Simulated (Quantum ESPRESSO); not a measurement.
# puckered GeS, 1 layer, stepped through strain along the first axis, part 3 of 7

What law, if any, do the results for puckered GeS, 1 layer follow against strain along the first axis?

Quantum ESPRESSO 7.5; plane-wave DFT, PBE, GBRV ultrasoft pseudopotentials.

So far. Step 2 (Variable-cell relaxation of the reference):  The last row is no step: it is a fresh SCF in the final cell with a new plane-wave basis, -0 meV from the row before. Step 3 (Relaxation with pw.x, -4 %): The relaxation lowers the energy by 7 meV an atom.

## (4) SCF with pw.x, -4 %

The self-consistent run of this member.

m0.scf.in reads:

```
&control
  prefix = 'm0.scf'
  outdir = './out'
  pseudo_dir = './pseudo'
  calculation = 'scf'
  tprnfor = .true.
/
&system
  ibrav = 0
  nat = 4
  ntyp = 2
  ecutwfc = 40
  ecutrho = 200
  occupations = 'smearing'
  smearing = 'fd'
  degauss = 0.002
  nbnd = 24
/
&electrons
  conv_thr = 1e-09
  mixing_beta = 0.4
  electron_maxstep = 120
  mixing_mode = 'plain'
/
ATOMIC_SPECIES
  Ge  72.6300  ge_pbe_v1.4.uspp.F.UPF
  S   32.0600  s_pbe_v1.4.uspp.F.UPF
CELL_PARAMETERS angstrom
  4.33403351520000 0.00000000000000 0.00000000000000
  0.00000000000000 3.64039301200000 0.00000000000000
  0.00000000000000 0.00000000000000 17.44000000000000
ATOMIC_POSITIONS crystal
  Ge  0.059361432300 0.000000000000 0.426722394600
  S   0.440638567700 0.500000000000 0.437743567900
  S   0.940638567700 0.000000000000 0.562256432100
  Ge  0.559361432300 0.500000000000 0.573277605400
K_POINTS automatic
  8 8 1 0 0 0
```

Started as:

```bash
> OMP_NUM_THREADS=1 mpirun -n 4 pw.x -nk 4 -in m0.scf.in > m0.scf.out
```

Log:

```text
[banner, memory and clock lines left out]
Program PWSCF v.7.5 starts
[citation notice left out]

[...]
Message from routine setup:
[...]
bravais-lattice index     =            0
     lattice parameter (alat)  =       8.1901  a.u.
     unit-cell volume          =    1856.8791 (a.u.)^3
     number of atoms/cell      =            4
     number of atomic types    =            2
     number of electrons       =        40.00
     number of Kohn-Sham states=           24
     kinetic-energy cutoff     =      40.0000  Ry
     charge density cutoff     =     200.0000  Ry
     scf convergence threshold =      1.0E-09
     mixing beta               =       0.4000
     number of iterations used =            8  plain     mixing
     Exchange-correlation=  SLA  PW   PBX  PBC
                           (   1   4   3   4   0   0   0)

[...]
PseudoPot. # 1 for Ge read from file:
     ./pseudo/ge_pbe_v1.4.uspp.F.UPF
     Pseudo is Ultrasoft + core correction, Zval = 14.0
     Generated by new atomic code, or converted to UPF format
     Using radial grid of  873 points,  6 beta functions with:
                l(1) =   0
                l(2) =   0
                l(3) =   1
                l(4) =   1
                l(5) =   2
                l(6) =   2
     Q(r) pseudized with  8 coefficients,  rinner =    1.400   1.400   1.400
                                                       1.400   1.400

     PseudoPot. # 2 for S  read from file:
     ./pseudo/s_pbe_v1.4.uspp.F.UPF
     Pseudo is Ultrasoft + core correction, Zval =  6.0
     Generated by new atomic code, or converted to UPF format
     Using radial grid of  907 points,  6 beta functions with:
                l(1) =   0
                l(2) =   0
                l(3) =   1
                l(4) =   1
                l(5) =   2
                l(6) =   2
     Q(r) pseudized with  8 coefficients,  rinner =    1.300   1.300   1.300
                                                       1.300   1.300

     atomic species   valence    mass     pseudopotential
     Ge               14.00    72.63000     Ge( 1.00)
     S                 6.00    32.06000     S ( 1.00)

      4 Sym. Ops. (no inversion) found ( 2 have fractional translation)

[...]
number of k points=    25  Fermi-Dirac smearing, width (Ry)=  0.0020
[...]
Dense  grid:    88715 G-vectors     FFT dimensions: (  40,  32, 150)

     Smooth grid:    63555 G-vectors     FFT dimensions: (  36,  30, 135)

     Initial potential from superposition of free atoms

     starting charge      39.9982, renormalised to      40.0000

     negative rho (up, down):  2.458E-04 0.000E+00
     Starting wfcs are   26 randomized atomic wfcs

     per-process dynamical memory:    80.1 Mb

     Self-consistent Calculation

     iteration #  1     ecut=    40.00 Ry     beta= 0.40
     Davidson diagonalization with overlap
     ethr =  1.00E-02,  avg # of iterations =  2.6

     Threshold (ethr) on eigenvalues was too large:
     Diagonalizing with lowered threshold

     Davidson diagonalization with overlap
     ethr =  3.56E-04,  avg # of iterations =  2.0

     negative rho (up, down):  1.174E-04 0.000E+00

     total energy              =    -475.53775962 Ry
     estimated scf accuracy    <       0.14050165 Ry

     iteration #  2     ecut=    40.00 Ry     beta= 0.40
[...]
negative rho (up, down):  4.656E-05 0.000E+00

[...]
total energy              =    -475.56396259 Ry
     estimated scf accuracy    <       0.01415185 Ry

     iteration #  3     ecut=    40.00 Ry     beta= 0.40
[...]
negative rho (up, down):  8.306E-05 0.000E+00

[...]
total energy              =    -475.56442324 Ry
     estimated scf accuracy    <       0.00390148 Ry

     iteration #  4     ecut=    40.00 Ry     beta= 0.40
[...]
negative rho (up, down):  6.871E-05 0.000E+00

[...]
total energy              =    -475.56467292 Ry
     estimated scf accuracy    <       0.00019722 Ry

     iteration #  5     ecut=    40.00 Ry     beta= 0.40
[...]
negative rho (up, down):  5.699E-05 0.000E+00

[...]
total energy              =    -475.56470841 Ry
     estimated scf accuracy    <       0.00002516 Ry

     iteration #  6     ecut=    40.00 Ry     beta= 0.40
[...]
negative rho (up, down):  5.406E-05 0.000E+00

[...]
total energy              =    -475.56471527 Ry
     estimated scf accuracy    <       0.00000199 Ry

     iteration #  7     ecut=    40.00 Ry     beta= 0.40
[...]
negative rho (up, down):  5.504E-05 0.000E+00

[...]
total energy              =    -475.56471572 Ry
     estimated scf accuracy    <       0.00000053 Ry

     iteration #  8     ecut=    40.00 Ry     beta= 0.40
[...]
negative rho (up, down):  5.687E-05 0.000E+00

[...]
total energy              =    -475.56471589 Ry
     estimated scf accuracy    <       0.00000018 Ry

     iteration #  9     ecut=    40.00 Ry     beta= 0.40
[...]
negative rho (up, down):  5.838E-05 0.000E+00

[...]
total energy              =    -475.56471588 Ry
     estimated scf accuracy    <       0.00000002 Ry

     iteration # 10     ecut=    40.00 Ry     beta= 0.40
[...]
negative rho (up, down):  5.944E-05 0.000E+00

[...]
total energy              =    -475.56471589 Ry
     estimated scf accuracy    <          1.3E-09 Ry

     iteration # 11     ecut=    40.00 Ry     beta= 0.40
[...]
negative rho (up, down):  6.125E-05 0.000E+00

[...]
End of self-consistent calculation

          k = 0.0000 0.0000 0.0000 (  7911 PWs)   bands (ev):

   -25.4629 -25.4555 -25.4547 -25.4516 -25.4276 -25.4181 -25.4121 -25.4074
   -25.4012 -25.3950 -15.4116 -13.6492  -8.7488  -6.1599  -5.5269  -4.8883
    -4.2115  -2.9947  -2.8341  -1.3867   0.4156   1.7210   2.4270   3.3119

          k = 0.0000 0.1488 0.0000 (  7914 PWs)   bands (ev):

   -25.4614 -25.4559 -25.4537 -25.4524 -25.4270 -25.4183 -25.4127 -25.4084
   -25.4005 -25.3947 -15.2874 -13.5845  -8.8877  -6.4645  -5.4412  -4.8338
    -4.3762  -3.2060  -2.6300  -1.4627   0.5416   2.0897   2.3384   2.9138

[...]
the Fermi energy is    -0.2860 ev

!    total energy              =    -475.56471587 Ry
     estimated scf accuracy    <          3.1E-10 Ry
     smearing contrib. (-TS)   =      -0.00000000 Ry
     internal energy E=F+TS    =    -475.56471587 Ry

     The total energy is F=E-TS. E is the sum of the following terms:
     one-electron contribution =   -1354.84417056 Ry
     hartree contribution      =     696.86346313 Ry
     xc contribution           =    -133.30113738 Ry
     ewald contribution        =     315.71712894 Ry

     convergence has been achieved in  11 iterations

     negative rho (up, down):  6.125E-05 0.000E+00

     Forces acting on atoms (cartesian axes, Ry/au):

     atom    1 type  1   force =     0.00003051   -0.00000000   -0.00027150
     atom    2 type  2   force =    -0.00003051    0.00000000   -0.00034590
     atom    3 type  2   force =    -0.00003051    0.00000000    0.00034590
     atom    4 type  1   force =     0.00003051    0.00000000    0.00027150

     Total force =     0.000625     Total SCF correction =     0.000074
     SCF correction compared to forces is large: reduce conv_thr to get better values

[...]
```

Run time: 36 s. Hardware: 4 MPI ranks of Arm Neoverse V1, shared host; peak memory 0.66 GiB; 2.4 min of CPU time.

This step gave:

```
free energy                          : -6470.3876 eV
Fermi energy                         : -0.286 eV
valence top, on the run's zero       : -1.198 eV
conduction bottom, on the run's zero : 0.3248 eV
gap by band count                    : 1.523 eV
```

## (5) Electrostatic potential, -4 %

plot_num = 11 writes the bare and Hartree potential, from which vacuum levels or, in a crystal, the mean potential are read.

m0.pot.in reads:

```
&inputpp
  prefix = 'm0.scf'
  outdir = './out'
  filplot = 'm0.pot.dat'
  plot_num = 11
/
```

Started as:

```bash
> OMP_NUM_THREADS=1 mpirun -n 4 pp.x -in m0.pot.in > m0.pot.out
```

Log:

```text
[banner, memory and clock lines left out]
Program POST-PROC v.7.5 starts

          URL

     ./out/m0.scf.save/

     IMPORTANT: XC functional enforced from input :
     Exchange-correlation= PBE
                           (   1   4   3   4   0   0   0)
     Any further DFT definition will be discarded
     Please, verify this is what you really want

     negative rho (up, down):  6.125E-05 0.000E+00

     Calling punch_plot, plot_num =  11
     Writing data to file  m0.pot.dat
     Message from routine chdens:
     namelist plot not found or invalid, exiting
```

Wall time 1.1 s (4 MPI ranks); peak memory 0.1 GiB.

Numbers from this step:

| Quantity | Value |
| --- | --- |
| slope of the potential above | 6.56e-5 eV/Å |
| upper vacuum line continued to the top atoms, over the valence top | 4.853 eV |
| slope of the potential below | -4.92e-5 eV/Å |
| lower vacuum line continued to the bottom atoms, over the valence top | 4.853 eV |
| vacuum level at the upper face over the valence top of the mesh | 4.853 eV |
| vacuum level at the lower face over the valence top of the mesh | 4.853 eV |

Electrostatic potential energy of an electron; zero at the highest filled level of the SCF mesh. The potential energy, planar mean by z:

z (Å), potential energy, planar mean (eV) and a bar from the least value:
```
      0.0        4.9 ##############################
      0.5        4.9 ##############################
      1.0        4.9 ##############################
      1.5        4.9 ##############################
      2.0        4.9 ##############################
      2.5        4.9 ##############################
      3.0        4.9 ##############################
      3.5        4.9 ##############################
      4.0        4.9 ##############################
      4.5        4.8 ##############################
      5.0        4.8 ##############################
      5.5        4.7 ##############################
      6.0        4.2 #############################
      6.5        2.2 #########################
      7.0       -4.9 #############
      7.5      -12.6 
      8.0       -8.0 ########
      8.5        0.9 #######################
      9.0        0.3 ######################
      9.5       -9.3 ######
     10.0      -12.2 #
     10.5       -3.8 ###############
     11.0        2.6 ##########################
     11.5        4.3 #############################
     12.0        4.7 ##############################
     12.5        4.8 ##############################
     13.0        4.8 ##############################
     13.5        4.9 ##############################
     14.0        4.9 ##############################
     14.5        4.9 ##############################
     15.0        4.9 ##############################
     15.5        4.9 ##############################
     16.0        4.9 ##############################
     16.5        4.9 ##############################
     17.0        4.9 ##############################
```

(Part 3 of 7 ends here.)

[Logs are printed without paths, hosts, clocks, repeated set-up lines and the standing remarks that a program may print on its own settings, such as how far it seeks lower states.]

[Hosts, paths, dates, database ids (printed as entryN), source tags and the programs' standing remarks are cut or masked in the printed files.]

[Maps of the electrostatic potential energy from the unnamed code leave out the sawtooth potential of an applied field or a dipole correction, so their vacuum need not be flat; planar profiles and work functions include it.]
